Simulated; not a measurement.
# 1T-CrSe2 under Sc2CCl2 MXene, AA': dipole of the cell against applied field, fitted and tested on a withheld row

System: 1T-CrSe2 under Sc2CCl2 MXene, AA', 2 Se, 1 Cr, 2 Cl, 2 Sc and 1 C in the cell. Cell as run: a = 3.434, b = 3.434, c = 30.012 Å, angles 90.0, 90.0, 120.0°, 8 atoms. From the study “Stack of 1T-CrSe2 under Sc2CCl2 MXene, upper layer turned by 180° in a perpendicular field”.

Method: plane-wave DFT, PBE+U-D3(BJ), built-in PAW; response to a field along the normal, atoms held. The program's warnings: dispersion switch in reach, filled band counts differ across k points and stability check not made. There is no gap over 0.03 eV, with or without the field. Spin-orbit coupling is left out.

Computed values, one withheld:

| applied field (V/Å) | dipole of the cell (e·Å) |
| --- | --- |
| -0.25 | ? |
| -0.03 | -0.0139 |
| 0 | 0.0074 |
| 0.03 | 0.0289 |
| 0.15 | 0.1175 |
| 0.25 | 0.1929 |

**Question.** Choose a law, fit it, and give the withheld dipole of the cell (applied field = -0.25 V/Å).

**Law.** In a weak field the induced dipole is proportional to the field, so the points should lie on a straight line whose intercept is the permanent dipole. In symbols, p = c0 + c1 F, with dipole of the cell in e·Å.

**Fit.** Least squares on 5 rows: the means are 0.08 for F and 0.06656 for the value; the sums about the means are Sxx = 0.0548 and Sxy = 0.04051. So c1 = Sxy/Sxx = 0.739234 and c0 = 0.06656 − c1 × 0.08 = 0.0074213.

| applied field (V/Å) | computed | fit | computed − fit |
| --- | --- | --- | --- |
| -0.03 | -0.0139 | -0.01476 | 0.00086 |
| 0 | 0.0074 | 0.00742 | -0.00002 |
| 0.03 | 0.0289 | 0.02960 | -0.00070 |
| 0.15 | 0.1175 | 0.11831 | -0.00081 |
| 0.25 | 0.1929 | 0.19223 | 0.00067 |

The slope, 0.739 e Å²/V, is the response of the cell; times 14.40 eV Å it is a polarisability volume α of 10.6 Å³. Over the cell's area of 10.21 Å², 4πα/A = 13.1 Å, which in a slab model is d (1 − 1/ε).

**Prediction.** At applied field = -0.25 V/Å the law predicts -0.17739 e·Å. The computed value is -0.1674 e·Å, 0.00999 above the prediction (5.6 % of it). The row lies beyond the fitted rows, so this is an extrapolation. The miss is 15 times the rms residual of the fit, 0.00068.

So the prediction fails: the law follows the fitted rows but not this one.

Wall times in the study that this comes from, which may hold more runs than are used here (PBE+U-D3(BJ), spin-polarised, Sc2CrCSe2Cl2, 8 atoms, k-mesh 18×18×1, cutoff 420 eV), all on 4 threads of AMD EPYC 9R14 (Zen 4), shared host:

| run | runs | wall time |
| --- | --- | --- |
| SCF, bands and DOS | 2 | 87 to 88 s each |
| SCF and bands | 4 | 74 to 76 s each |

[Hosts, paths, dates, database ids (printed as entryN), source tags and the programs' standing remarks are cut or masked in the printed files.]

[Maps of the electrostatic potential energy from the program leave out the sawtooth potential of an applied field or a dipole correction, so their vacuum need not be flat; planar profiles and work functions include it.]
